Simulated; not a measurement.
**Random zinc-blende (In, Al, Ga)P solid solution: a local change and its effect**

Aim: the local effect of Ga on an In site, with both cells relaxed alike.

Method: Kohn-Sham DFT, PBE, PAW set soft_1, plane waves.

### 1. Starting point

The cell holds 64 atoms: 10 In, 32 P, 11 Al and 11 Ga. Cell: a = 11.188 Å, b = 11.188 Å, c = 11.188 Å, α = 90.0°, β = 90.0°, γ = 90.0°. Zinc-blende lattice (a = 5.594 A, set from the end members), 2 x 2 x 2 cells, metal sites filled at random with 10 In, 11 Al, 11 Ga; not relaxed, displaced by a Gaussian of 0.02 A.

### 2. Script and output

The script builds the cell with ASE, from fixed seeds where it draws at random, so the run can be repeated from this text alone. The cell is 11.1 Å or more across in its periodic directions, and the Γ point alone is taken as a first sampling. A smearing of 0.025 eV is typed, for levels that come near the Fermi level; it changes nothing where a wide gap is open. The PAW files are read from a folder beside the script (unnamed code's set soft_1), and the density starts from superposed atoms. Relaxations have a force tolerance of 0.05 eV/Å and at most 120 steps, at fixed cell. The atoms of both cells are relaxed, so that the comparison isn't against displaced atoms; any strain of the cell stays.

substitute.py reads:

```python
import time
import warnings
from pathlib import Path
import numpy as np
from ase.build import bulk
from ase.geometry import find_mic
import dft as az

warnings.simplefilter("ignore", az.DeckWarning)
u = bulk('InP', 'zincblende', a=5.594, cubic=True)
atoms = u.repeat([2, 2, 2])
rng = np.random.default_rng(1510)
sites = rng.permutation([a.index for a in atoms if a.symbol == 'In'])
new = ['Al'] * 11 + ['Ga'] * 11
for k, e in zip(sites, new): atoms[k].symbol = e
atoms.rattle(0.02, seed=1510)
atoms.wrap()
print("formula", atoms.get_chemical_formula(mode="reduce") if len(atoms) < 20 else atoms.get_chemical_formula())
print("cell (A, deg)", np.round(atoms.cell.cellpar(), 3))

def setup(atoms):
    return (
        az.Crystal.from_ase(atoms)
        .calculation()
        .functional("pbe")
        .pseudopotentials("paw", paw={"folder": "./paw"}, xc_functional="pbe")
        .basis(500)
        .kpoints(1, 1, 1)
        .occupations("fermi_dirac", width=0.025)
    )

def relaxed(atoms):
    steps = []
    calc = setup(atoms).relax(force_tolerance=0.05, max_steps=120).forces()
    keep = lambda event: steps.append(event["data"]) if event["event"] == "relax_step" and event["data"].get("accepted", True) else None
    try:
        az.Session.from_yaml(calc.to_yaml()).plan(threads=4).execute(on_event=keep)
    except az.NonConvergedError as error:
        print("relaxation stopped at the step limit:", str(error).split(". ")[0])
    final = atoms.copy()
    final.set_cell(steps[-1].get("cell_ang", atoms.cell))
    final.positions = steps[-1]["positions_ang"]
    print(f"{len(steps)} steps, energy change {steps[-1]['lagrangian_ev'] - steps[0]['lagrangian_ev']:+.3f} eV, largest force component {steps[-1]['allowed_force_max_ev_ang']:.3f} eV/A", flush=True)
    return final

def gap_of(report):
    e = np.concatenate(report["eigenvalues_ev"]); f = np.concatenate(report["occupations"])
    f = f / f.max()  # a half-filled level counts on both sides, so the gap is then zero
    return e[f > 0.3].max(), e[f < 0.7].min()

site = 40
where = atoms.positions[site].copy()
changed = atoms.copy()
changed[site].symbol = "Ga"
valence = {'In': 13, 'P': 5, 'Al': 3, 'Ga': 13}
results = {}
for name, cell in (("as built", atoms), ("Ga on site 40", changed)):
    start = time.time()
    final = relaxed(cell)
    final.set_constraint()
    out = setup(final).forces().band_table().populations(orbitals="intrinsic").run(threads=4)
    r = out.report
    rows = np.genfromtxt(Path(out.write_results(name.replace(" ", "_"))) / "populations.tsv", dtype=str, comments="#")
    q = np.array([valence[x] for x in final.symbols]) - np.bincount(rows[:, 0].astype(int), weights=rows[:, 4:].astype(float).sum(1))
    homo, lumo = gap_of(r)
    results[name] = r["free_energy_ev"]
    print(f"\n{name}: F = {r['free_energy_ev']:.4f} eV, gap {max(lumo - homo, 0):.3f} eV, moment {r['magnetization_mub']:.2f} muB, largest force {np.linalg.norm(r['forces_ev_ang'], axis=1).max():.3f} eV/A, {time.time() - start:.0f} s")
    centre = final.positions[site] if len(final) == len(atoms) else where
    where = centre
    d = np.linalg.norm(find_mic(final.positions - centre, final.cell)[0], axis=1)
    moved = np.linalg.norm(find_mic(final.positions - cell.positions, final.cell)[0], axis=1)
    print("  nearest the site: atom, distance (A), charge (e), move in the relaxation (A)")
    for a in np.argsort(d)[:9]:
        print(f"  {final.symbols[a]:2s}{a:4d} {d[a]:7.3f} {q[a]:+7.3f} {moved[a]:7.3f}")
    levels = np.sort(np.concatenate(r["eigenvalues_ev"])) - r["fermi_energy_ev"]
    middle = np.searchsorted(levels, 0)
    print("  levels about E_F (eV):", levels[max(middle - 6, 0) : middle + 6].round(2).tolist())
first, second = results.values()
print(f"\nF(changed) - F(as built) = {second - first:.3f} eV (no chemical potentials taken off)")
```

Launch:

```sh
$ python substitute.py
```

The log of the run:

```text
formula Al11Ga11In10P32
cell (A, deg) [11.188 11.188 11.188 90.    90.    90.   ]
4 steps, energy change -3.909 eV, largest force component 0.035 eV/A

as built: F = -127709.7404 eV, gap 1.547 eV, moment 0.00 muB, largest force 0.038 eV/A, 39 s
  nearest the site: atom, distance (A), charge (e), move in the relaxation (A)
  In  40   0.000  +0.302   0.030
  P   31   2.505  -0.208   0.204
  P   51   2.517  -0.290   0.189
  P    5   2.524  -0.367   0.139
  P   41   2.536  -0.312   0.122
  Ga  44   3.913  +0.126   0.027
  In  12   3.945  +0.316   0.041
  In  36   3.949  +0.309   0.070
  Ga  58   3.960  +0.112   0.065
  levels about E_F (eV): [-1.52, -1.48, -1.44, -0.82, -0.81, -0.78, 0.77, 0.81, 0.85, 0.91, 0.94, 0.98]
4 steps, energy change -3.695 eV, largest force component 0.041 eV/A

Ga on site 40: F = -125895.4146 eV, gap 1.571 eV, moment 0.00 muB, largest force 0.060 eV/A, 38 s
  nearest the site: atom, distance (A), charge (e), move in the relaxation (A)
  Ga  40   0.000  +0.108   0.034
  P   31   2.358  -0.154   0.167
  P   51   2.372  -0.237   0.149
  P    5   2.382  -0.313   0.151
  P   41   2.403  -0.261   0.027
  Ga  44   3.884  +0.125   0.031
  In  12   3.908  +0.315   0.016
  Ga  30   3.909  +0.114   0.039
  Ga  58   3.910  +0.112   0.047
  levels about E_F (eV): [-1.57, -1.48, -1.43, -0.82, -0.81, -0.79, 0.78, 0.8, 0.86, 0.92, 0.95, 1.0]

F(changed) - F(as built) = 1814.326 eV (no chemical potentials taken off)
```

Wall time 78 s (4 threads of Intel Xeon Platinum 8488C (Sapphire Rapids), shared host); peak memory 2.2 GiB.

### 3. What came out

```yaml
distance_to_the_4_nearest_p: 2.521 → 2.379 Å on average
energy_difference_no_chemical_potentials: 1814.3 eV
gap_on_the_mesh: 1.55 → 1.57 eV
```

What this shows: With Ga in place of In the distance from the site to its first shell goes from 2.521 to 2.379 Å for the 4 P. The distance between filled and empty levels goes from 1.55 to 1.57 eV. The levels of the two cells aren't aligned or projected, so a change can't be laid to the new atom's own level or to a shifted band edge. Only the neutral cell was run, with its images one cell apart, and the energy difference becomes a formation energy only with chemical potentials. Unless the band edges fold onto the sampled k-points, the gap at this level is narrower than the printed one, by up to an eV in wide bands, and a small gap may close. Local and semilocal functionals put gaps too low. The k-sampling is coarse for a crystal this narrow and wasn't tested: gaps can be off by tenths of an eV or more and small forces by their own size; differences on the same mesh are the more reliable part, a hybrid's apart.

[Logs are printed without paths, hosts, clocks, repeated set-up lines and the standing remarks that a program may print on its own settings, such as how far it seeks lower states.]

[Hosts, paths, dates, database ids (printed as entryN), source tags and the programs' standing remarks are cut or masked in the printed files.]

[Scripts of this kind were picked in part by their result: those with far moves, changed bonds, near-zero gaps or large misses at database cells are mostly left out.]
